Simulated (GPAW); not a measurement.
# Near-edge structure at the Ni K edge of YNiC2 (Amm2)

What does one-electron theory with a core hole give for the Ni K edge of YNiC2 (Amm2)?

Main program and level: GPAW 26.7.0; X-ray absorption from dipole matrix elements to empty bands, plane-wave PAW LDA.

## Step 1: Starting point

The structure is orthorhombic, space group Amm2 (No. 38). Conventional cell: a = 3.611 Å, b = 4.486 Å, c = 5.982 Å, α = 90.00°, β = 90.00°, γ = 90.00°. Nearest to Y lie 8 C at 2.64 to 2.67 Å and 6 Ni at 2.95 Å. Ni has 4 C at 1.93 to 1.98 Å and 6 Y at 2.95 Å nearest. Nearest to C lie 1 C at 1.37 Å and 2 Ni at 1.93 to 1.98 Å and 4 Y at 2.64 to 2.67 Å. Farther neighbours are not listed.

Coordinates:

```cif
data_structure
_symmetry_space_group_name_H-M 'Amm2'
_symmetry_Int_Tables_number 38
_cell_length_a 3.6105
_cell_length_b 4.4856
_cell_length_c 5.9825
_cell_angle_alpha 90.000
_cell_angle_beta 90.000
_cell_angle_gamma 90.000
_cell_volume 96.89
loop_
_atom_site_label
_atom_site_type_symbol
_atom_site_symmetry_multiplicity
_atom_site_Wyckoff_symbol
_atom_site_fract_x
_atom_site_fract_y
_atom_site_fract_z
_atom_site_occupancy
Y1 Y 2 a 0.00000 0.50000 0.50314 1
Ni1 Ni 2 b 0.50000 0.50000 0.11343 1
C1 C 4 e 0.50000 0.34738 0.80322 1
```

## Step 2: Ground state of the crystal

A plain self-consistent run shows whether there is a gap and which moments survive; both decide the set-up of the core-hole run.

scf.py

```python
import numpy as np
from ase import Atoms
from ase.parallel import parprint, paropen
from gpaw import GPAW, PW, FermiDirac, Mixer, MixerDif, setup_paths
from gpaw.test import gen
setup_paths.insert(0, '.')
gen('Ni', name='nch1s', xcname='LDA', corehole=(1, 0, 0), write_xml=True)
from gpaw.mpi import world
world.barrier()

atoms = Atoms('YNiC2',
    cell=[[3.61051776, 0, 0],
     [0, 2.24279581, 2.99123466],
     [0, -2.24279581, 2.99123466]],
    scaled_positions=[[0, 0.00313647, 0.00313647],
     [0.5, 0.61343209, 0.61343209],
     [0.5, 0.15059106, 0.45584038],
     [0.5, 0.45584038, 0.15059106]],
    magmoms=[0.0, 2.0, 0.0, 0.0],
    pbc=True)
atoms.calc = calc = GPAW(legacy_gpaw=True, mode=PW(430), xc='LDA', setups={1: 'nch1s'},
    kpts={'size': (7, 7, 7), 'gamma': True}, occupations=FermiDirac(0.05),
    charge=0, mixer=MixerDif(0.05, 8, 50), maxiter=150,
    convergence={'density': 0.0001}, txt='scf.txt')
energy = atoms.get_potential_energy() + calc.get_reference_energy()
ef = calc.get_fermi_level()
out = dict(energy=energy, fermi=ef, forces=atoms.get_forces().tolist(), magmoms=atoms.get_magnetic_moments().tolist())
parprint(f'all-electron energy {energy:.4f} eV, Fermi level {ef:.4f} eV')
ev = np.array([[calc.get_eigenvalues(k, s) for k in range(len(calc.get_ibz_k_points()))] for s in range(calc.get_number_of_spins())])
out['homo'], out['lumo'], out['counts'] = ev[ev < ef].max(), ev[ev > ef].min(), sorted(set((ev < ef).sum((0, 2)).tolist()))
out['filled'] = (ev[:, 0] < ef).sum(1).tolist()
import json
with paropen('out.json', 'w') as f:
    json.dump(out, f)
```

The run is started by

```
OMP_NUM_THREADS=1 mpirun -n 4 gpaw python scf.py
```

Numbers of over 12 decimals in the logs are rounded to 6 here.

The log of the run:

```text
Input parameters:
  convergence: {density: 0.0001}
  kpts: {gamma: True,
         size: (7, 7, 7)}
  maxiter: 150
  mixer: {backend: pulay,
          beta: 0.05,
          method: difference,
          nmaxold: 8,
          weight: 50}
  mode: {ecut: 430.0,
         name: pw}
  occupations: {fixmagmom: False,
                name: fermi-dirac,
                width: 0.05}
  setups: {1: nch1s}

Initialize ...

[... PAW data sets ...]

Reference energy: -135326.087369  # eV

Spin-polarized calculation.
Initial magnetic moment: 2.000000

[... convergence settings ...]
Symmetries present (total): 4
  [... symmetry matrices ...]

343 k-points: 7 x 7 x 7 Monkhorst-Pack grid
64 k-points in the irreducible part of the Brillouin zone
       k-points in crystal coordinates                weights
   0:     0.00000000    0.00000000    0.00000000          1/343
   1:     0.00000000    0.14285714   -0.14285714          2/343
   2:     0.00000000    0.14285714    0.00000000          4/343
   3:     0.00000000    0.14285714    0.14285714          2/343
   4:     0.00000000    0.28571429   -0.28571429          2/343
   5:     0.00000000    0.28571429   -0.14285714          4/343
   6:     0.00000000    0.28571429    0.00000000          4/343
   7:     0.00000000    0.28571429    0.14285714          4/343
   8:     0.00000000    0.28571429    0.28571429          2/343
   9:     0.00000000    0.42857143   -0.42857143          2/343
          ...
  63:     0.42857143    0.42857143    0.42857143          4/343

Wave functions: Plane wave expansion
  Cutoff energy: 430.000 eV
  Number of coefficients (min, max): 966, 1000
  Pulay-stress correction: 0.000000 eV/Ang^3 (de/decut=0.000000)
  Using FFTW library
  Wavefunction extrapolation:
    Improved wavefunction reuse through dual PAW basis

Occupation numbers: Fermi-Dirac:
  width: 0.0500  # eV

Eigensolver
   Davidson(niter=2)

Densities:
  Coarse grid: 18*18*18 grid
  Fine grid: 36*36*36 grid
  Total Charge: 0.000000

Density mixing:
  Method: difference
  Backend: pulay
  Linear mixing parameter: 0.05
  old densities: 8
  Width of damping distribution: 1.1
  Damping of long wavelength oscillations: 50

[... Hamiltonian set-up ...]
Number of atoms: 4
Number of atomic orbitals: 33
Number of bands in calculation: 27
Number of valence electrons: 35
Bands to converge: occupied

... initialized

Initializing position-dependent things.

Density initialized from atomic densities
Creating initial wave functions:
  27 bands from LCAO basis set

            Ni

           CC

       Y

Atomic positions and initial magnetic moments

Positions:
   0 Y      0.000000    0.000000    0.018764    ( 0.0000,  0.0000,  0.0000)
   1 Ni     1.805259   -0.000000    3.669839    ( 0.0000,  0.0000,  2.0000)
   2 C      1.805259   -0.684612    1.813979    ( 0.0000,  0.0000,  0.0000)
   3 C      1.805259    0.684612    1.813979    ( 0.0000,  0.0000,  0.0000)

Unit cell:
           periodic     x           y           z      points  spacing
  1. axis:    yes    3.610518    0.000000    0.000000    18     0.2006
  2. axis:    yes    0.000000    2.242796    2.991235    18     0.1994
  3. axis:    yes    0.000000   -2.242796    2.991235    18     0.1994

  Lengths:   3.610518   3.738665   3.738665
  Angles:   73.724343  90.000000  90.000000

Effective grid spacing dv^(1/3) = 0.2025

iter:   1   -36.804033                   +2.0032
iter:   2   -36.843606   -0.68  -1.16    +0.8637
iter:   3   -35.715463   -1.11  -1.23    +0.1538
iter:   4   -35.533342   -1.78  -1.51    +0.0986
iter:   5   -35.532428   -2.68  -1.63    +0.0126
iter:   6   -35.628217   -1.95  -1.65    +0.0029
iter:   7   -35.519081   -2.25  -1.80    -0.0022
iter:   8   -35.521721   -3.53  -2.37    -0.0003
iter:   9   -35.515261c  -3.25  -2.31    +0.0002
iter:  10   -35.513939c  -4.73  -2.84    +0.0001
iter:  11   -35.513975c  -4.48  -3.21    +0.0001
iter:  12   -35.513813c  -5.29  -3.19    +0.0000
iter:  13   -35.513808c  -6.07  -3.90    +0.0000
iter:  14   -35.513806c  -6.11  -3.89    -0.0000
iter:  15   -35.513806c  -7.35  -4.50c   -0.0000
iter:  16   -35.513806c  -7.95c -4.61c   -0.0000

Converged after 16 iterations.

Dipole moment: (-0.000000, -0.000000, -3.556408) |e|*Ang

Total magnetic moment: (0.000000, 0.000000, -0.000000)
Local magnetic moments:
   0 Y  ( 0.000000,  0.000000,  0.000000)
   1 Ni ( 0.000000,  0.000000, -0.000001)
   2 C  ( 0.000000,  0.000000, -0.000000)
   3 C  ( 0.000000,  0.000000, -0.000000)

Energy contributions relative to reference atoms: (reference = -135326.087369)

Kinetic:        +20.394904
Potential:      -18.498055
External:        +0.000000
XC:             -37.211793
Entropy (-ST):   -0.009421
Local:           -0.194151
SIC:             +0.000000
--------------------------
Free energy:    -35.518516
Extrapolated:   -35.513806

Spin contamination: 0.000001 electrons
Showing only first 2 kpts
                      Up                     Down
 Kpt  Band  Eigenvalues  Occupancy  Eigenvalues  Occupancy
  0    15      7.17699    1.00000      7.17699    1.00000
  0    16      8.01919    1.00000      8.01919    1.00000
  0    17      9.64935    0.00033      9.64935    0.00033
  0    18      9.70699    0.00010      9.70699    0.00010

  1    15      7.06032    1.00000      7.06032    1.00000
  1    16      7.72510    1.00000      7.72510    1.00000
  1    17      9.96533    0.00000      9.96533    0.00000
  1    18     10.61354    0.00000     10.61354    0.00000

Fermi level: 9.24841

No gap
No difference between direct/indirect transitions

Forces in eV/Ang:
  0 Y     0.00000    0.00000    0.02501
  1 Ni    0.00000    0.00000    0.09758
  2 C     0.00000    0.03152   -0.06394
  3 C    -0.00000   -0.03152   -0.06394
Scalar-relativistic atomic LDA calculation for Ni (Nickel, Z=28)
Core hole in 1s state (1s occupation: 2.0)
600 radial gridpoints.
|------------------------------------------------|
|------------------------------------------------|
[... the atom generator's iteration count ...]

Energy contributions:
-------------------------
Kinetic:    +1537.751258
XC:           -60.699976
Potential:  -2994.820198
-------------------------
Total:      -1517.768916

state      eigenvalue         ekin         rmax
-----------------------------------------------
1s^2.0 :  -301.035028   388.934024        0.035
2s^2.0 :   -35.997604    72.392377        0.205
2p^6.0 :   -31.023259    70.728959        0.165
3s^2.0 :    -4.059448    15.962886        0.640
3p^6.0 :    -2.618967    14.035345        0.646
3d^8.0 :    -0.335915     8.991402        0.627
4s^2.0 :    -0.215280     1.327822        2.220
4p^0.0 :    -0.049170     0.563687        3.144
-----------------------------------------------
(units: Bohr and Hartree)

Generating PAW setup
Kinetic energy of the core from tauc = 1391.507298
Cutoffs:
rc(s)=2.200
rc(p)=2.280
rc(d)=2.150
rc(vbar)=2.220
rc(comp)=2.180
rc(nct)=2.280

Kinetic energy of the core states: 1378.952329
Charge: 0.0
Core electrons: 12.0
Valence electrons: 16.0
Pseudo-core charge: 0.043714
Shape function alpha=2.104
Pseudo-electron charge 4.284307
state    eigenvalue         norm
--------------------------------
4s(2) :    -0.215280     1.060160
*s    :     0.784720
3p(6) :    -2.618967     0.052480
4p(0) :    -0.049170     1.003908
3d(8) :    -0.335915     0.225674
*d    :     0.664085
--------------------------------

Diagonalizing with gridspacing h=0.050

state   all-electron     PAW
-------------------------------
4s:      -0.215280    -0.215531
3p:      -2.618967    -2.619713
3d:      -0.335915    -0.336667
*f:                    0.071842
-------------------------------
all-electron energy -135361.6012 eV, Fermi level 9.2484 eV
```

Wall time 40 s (4 MPI ranks of Arm Neoverse N1, shared host); peak memory 0.22 GiB; 2.7 min of CPU time.

The mesh shows no gap, so the system is treated as a metal and the core electron is put at the Fermi level (neutral cell).

## Step 3: Spectrum without a core hole, Ni atom 2

This cheap baseline ignores the attraction of the hole: it shows the absorber's empty states as they are in the ground state. The data set with a hole of occupation 0 only carries the core orbital.

The absorber has 2 C at 1.93 Å and 2 C at 1.98 Å (4-fold, site symmetry mm2).

xas.py

```python
import numpy as np
from ase import Atoms
from ase.parallel import parprint, paropen
from gpaw import GPAW, PW, FermiDirac, Mixer, MixerDif, setup_paths
from gpaw.test import gen
setup_paths.insert(0, '.')
gen('Ni', name='nch1s', xcname='LDA', corehole=(1, 0, 0), write_xml=True)
from gpaw.mpi import world
world.barrier()

atoms = Atoms('YNiC2',
    cell=[[3.61051776, 0, 0],
     [0, 2.24279581, 2.99123466],
     [0, -2.24279581, 2.99123466]],
    scaled_positions=[[0, 0.00313647, 0.00313647],
     [0.5, 0.61343209, 0.61343209],
     [0.5, 0.15059106, 0.45584038],
     [0.5, 0.45584038, 0.15059106]],
    magmoms=[0.0, 2.0, 0.0, 0.0],
    pbc=True)
atoms.calc = calc = GPAW(legacy_gpaw=True, mode=PW(430), xc='LDA', setups={1: 'nch1s'},
    kpts={'size': (9, 10, 10), 'gamma': True}, occupations=FermiDirac(0.1),
    charge=0, mixer=MixerDif(0.05, 8, 50), maxiter=150,
    convergence={'density': 0.0001}, txt='scf.txt')
energy = atoms.get_potential_energy() + calc.get_reference_energy()
ef = calc.get_fermi_level()
out = dict(energy=energy, fermi=ef, forces=atoms.get_forces().tolist(), magmoms=atoms.get_magnetic_moments().tolist())
parprint(f'all-electron energy {energy:.4f} eV, Fermi level {ef:.4f} eV')
ev = np.array([[calc.get_eigenvalues(k, s) for k in range(len(calc.get_ibz_k_points()))] for s in range(calc.get_number_of_spins())])
out['homo'], out['lumo'], out['counts'] = ev[ev < ef].max(), ev[ev > ef].min(), sorted(set((ev < ef).sum((0, 2)).tolist()))
out['filled'] = (ev[:, 0] < ef).sum(1).tolist()

from ase.units import Ha
from gpaw.xas import dipole_matrix_elements
nb = int(calc.get_number_of_electrons() / 2) + 42
top = nb
nscf = calc.fixed_density(kpts={'size': (5, 5, 5), 'gamma': True},
    convergence={'eigenstates': 1.0}, txt='nscf.txt')
nscf.diagonalize_full_hamiltonian(nbands=nb)
cell = atoms.cell.array
ops = [cell.T @ U.T @ np.linalg.inv(cell.T) for U in nscf.wfs.kd.symmetry.op_scc]
E = np.arange(-25, 34, 0.1)
fwhm = np.interp(E, [4, 25], [1.44, 3.5])
Y, X, zero, highest = 0, 0, 1e9, 1e9
for spin in range(nscf.get_number_of_spins()):
    wfs = nscf.wfs
    A = dipole_matrix_elements(wfs.setups[1])
    eps = np.zeros((wfs.kd.nibzkpts, nb))
    d = np.zeros((3, A.shape[1], wfs.kd.nibzkpts, nb), complex)
    for kpt in wfs.kpt_u:
        if kpt.s == spin and 1 in kpt.P_ani:
            eps[kpt.k] = kpt.eps_n * Ha
            d[:, :, kpt.k] = (kpt.weight * wfs.nspins / 2) ** 0.5 * np.inner(A, kpt.P_ani[1])
    world.sum(eps)
    world.sum(d)
    T = np.einsum('amkn,bmkn->abkn', d, d.conj()).real
    T = sum(np.einsum('ai,ijkn,bj->abkn', R, T, R) for R in ops) / len(ops)
    empty = eps > ef
    zero, highest = min(zero, eps[empty].min()), min(highest, eps[:, top - 1].min())
    lines = [(eps, T, empty)] if spin == 0 else lines + [(eps, T, empty)]
for eps, T, empty in lines:
    f = np.einsum('aakn->akn', T).reshape(3, -1)
    x = eps.ravel() - zero
    w = np.interp(x, E, fwhm) / 2.35482
    g = np.exp(-0.5 * ((E[:, None] - x) / w) ** 2) / (w * (2 * np.pi) ** 0.5)
    Y = Y + (f * empty.ravel()) @ g.T
    X = X + (f * ~empty.ravel()) @ g.T
out.update(E=E.round(2).tolist(), xas=Y.tolist(), xes=X.tolist(), zero=zero, valid=highest - zero, nk=len(eps), nb=nb)
for i in range(0, len(E), 10):
    parprint(f'{E[i]:7.2f}', *(f'{v:10.3e}' for v in Y[:, i]))
import json
with paropen('out.json', 'w') as f:
    json.dump(out, f)
```

The run is started by

```
OMP_NUM_THREADS=1 mpirun -n 4 gpaw python xas.py
```

The log of the run:

```text
Input parameters:
  convergence: {density: 0.0001}
  kpts: {gamma: True,
         size: (9, 10, 10)}
  maxiter: 150
  mixer: {backend: pulay,
          beta: 0.05,
          method: difference,
          nmaxold: 8,
          weight: 50}
  mode: {ecut: 430.0,
         name: pw}
  occupations: {fixmagmom: False,
                name: fermi-dirac,
                width: 0.1}
  setups: {1: nch1s}

Initialize ...

[...]
4s:      -0.215280    -0.215531
3p:      -2.618967    -2.619713
3d:      -0.335915    -0.336667
*f:                    0.071842
-------------------------------
all-electron energy -135361.5964 eV, Fermi level 9.2354 eV
 -25.00 5.876e-254 1.426e-254 4.781e-254
 -24.00 3.362e-244 8.332e-245 2.638e-244
 -23.00 1.228e-234 3.130e-235 9.280e-235
 -22.00 2.864e-225 7.579e-226 2.085e-225
[...]
32.00  3.794e-07  4.997e-07  4.158e-07
  33.00  3.379e-07  5.366e-07  3.899e-07
[key lines of the parts left out:]
Converged after 16 iterations.
Dipole moment: (0.000000, -0.000000, -3.558818) |e|*Ang
Free energy:    -35.530298
Fermi level: 9.23538
```

Wall time 2.4 min (4 MPI ranks); peak memory 0.38 GiB.

The Ni K spectrum, Ni atom 2, no core hole (energy from the lowest empty level; intensity scaled to a mean of 1 over the first 20 eV; polarised curves are means over the symmetry-equivalent atoms):

```csv
E (eV),isotropic,ε ∥ x,ε ∥ y,ε ∥ z
-2.00,0.00,0.00,0.00,0.00
-1.25,0.01,0.03,0.01,0.00
-0.50,0.12,0.25,0.06,0.04
0.25,0.31,0.63,0.19,0.10
1.00,0.40,0.73,0.31,0.17
1.75,0.40,0.63,0.38,0.19
2.50,0.36,0.53,0.36,0.17
3.25,0.33,0.49,0.33,0.18
4.00,0.35,0.48,0.30,0.28
4.75,0.45,0.67,0.26,0.42
5.50,0.58,1.05,0.28,0.41
6.25,0.59,1.23,0.26,0.28
7.00,0.42,0.88,0.16,0.22
7.75,0.38,0.73,0.09,0.33
8.50,0.62,1.29,0.08,0.47
9.25,0.91,2.05,0.14,0.54
10.00,1.15,2.48,0.27,0.71
10.75,1.37,2.54,0.50,1.06
11.50,1.49,2.26,0.81,1.40
12.25,1.47,1.77,1.18,1.45
13.00,1.41,1.35,1.58,1.30
13.75,1.39,1.14,1.87,1.15
14.50,1.44,1.08,2.10,1.15
15.25,1.60,1.04,2.43,1.33
16.00,1.77,1.00,2.74,1.58
16.75,1.79,0.96,2.69,1.73
17.50,1.64,0.85,2.30,1.75
18.25,1.48,0.75,1.90,1.79
19.00,1.43,0.75,1.62,1.91
19.75,1.42,0.87,1.41,2.00
20.50,1.41,1.02,1.22,1.99
21.25,1.39,1.15,1.09,1.93
22.00,1.41,1.23,1.09,1.91
22.75,1.49,1.30,1.21,1.95
23.50,1.57,1.40,1.33,1.97
24.25,1.60,1.49,1.40,1.93
25.00,1.59,1.52,1.40,1.84
25.75,1.55,1.50,1.38,1.76
26.50,1.49,1.46,1.34,1.68
27.25,1.44,1.45,1.28,1.61
28.00,1.40,1.46,1.19,1.54
28.75,1.37,1.48,1.14,1.48
29.50,1.36,1.48,1.16,1.45
30.25,1.39,1.46,1.27,1.44
31.00,1.42,1.39,1.44,1.43
31.75,1.44,1.30,1.62,1.40
```

Main maxima below 30 eV (height): 1.3 eV (0.41), 5.9 eV (0.61), 11.7 eV (1.50), 16.4 eV (1.81) and 24.4 eV (1.61). A K edge sees empty p states. The first eV above the zero hold little dipole weight, as the lowest empty bands are of d character; the main edge, of 4p character, rises through 0.6 near 8 eV above the zero.

The same matrix elements for filled bands give the Ni K emission of Ni atom 2 (ground-state approximation; energy from the lowest empty level, largest value 1):

```csv
E (eV),emission
-24.00,0.00
-23.25,0.02
-22.50,0.03
-21.75,0.01
-21.00,0.00
-20.25,0.00
-19.50,0.00
-18.75,0.00
-18.00,0.00
-17.25,0.00
-16.50,0.03
-15.75,0.20
-15.00,0.35
-14.25,0.15
-13.50,0.01
-12.75,0.00
-12.00,0.00
-11.25,0.00
-10.50,0.01
-9.75,0.13
-9.00,0.38
-8.25,0.45
-7.50,0.40
-6.75,0.66
-6.00,0.97
-5.25,0.92
-4.50,0.59
-3.75,0.61
-3.00,0.93
-2.25,0.92
-1.50,0.79
-0.75,0.59
0.00,0.28
0.75,0.05
1.50,0.00
2.25,0.00
3.00,0.00
```

Emission maxima: -15.0 eV (0.35), -8.4 eV (0.46), -5.8 eV (1.00) and -2.8 eV (0.96).

[end of part 1 of 3]

[Banner, clock and machine lines of the logs are left out without a mark of their own.]

[Logs are printed without paths, hosts, clocks, repeated set-up lines and the standing remarks that a program may print on its own settings, such as how far it seeks lower states.]

[Hosts, paths, dates, database ids (printed as entryN), source tags and the programs' standing remarks are cut or masked in the printed files.]

[Lists of maxima count a maximum above −3 eV only where it reaches 4 % of the highest in the window and stands out from its surroundings by 2 % of it (1.5 % where it reaches 55 %); shoulders and weaker maxima are passed over, and of the rest the first, up to two pre-edge ones and the few strongest are named.]
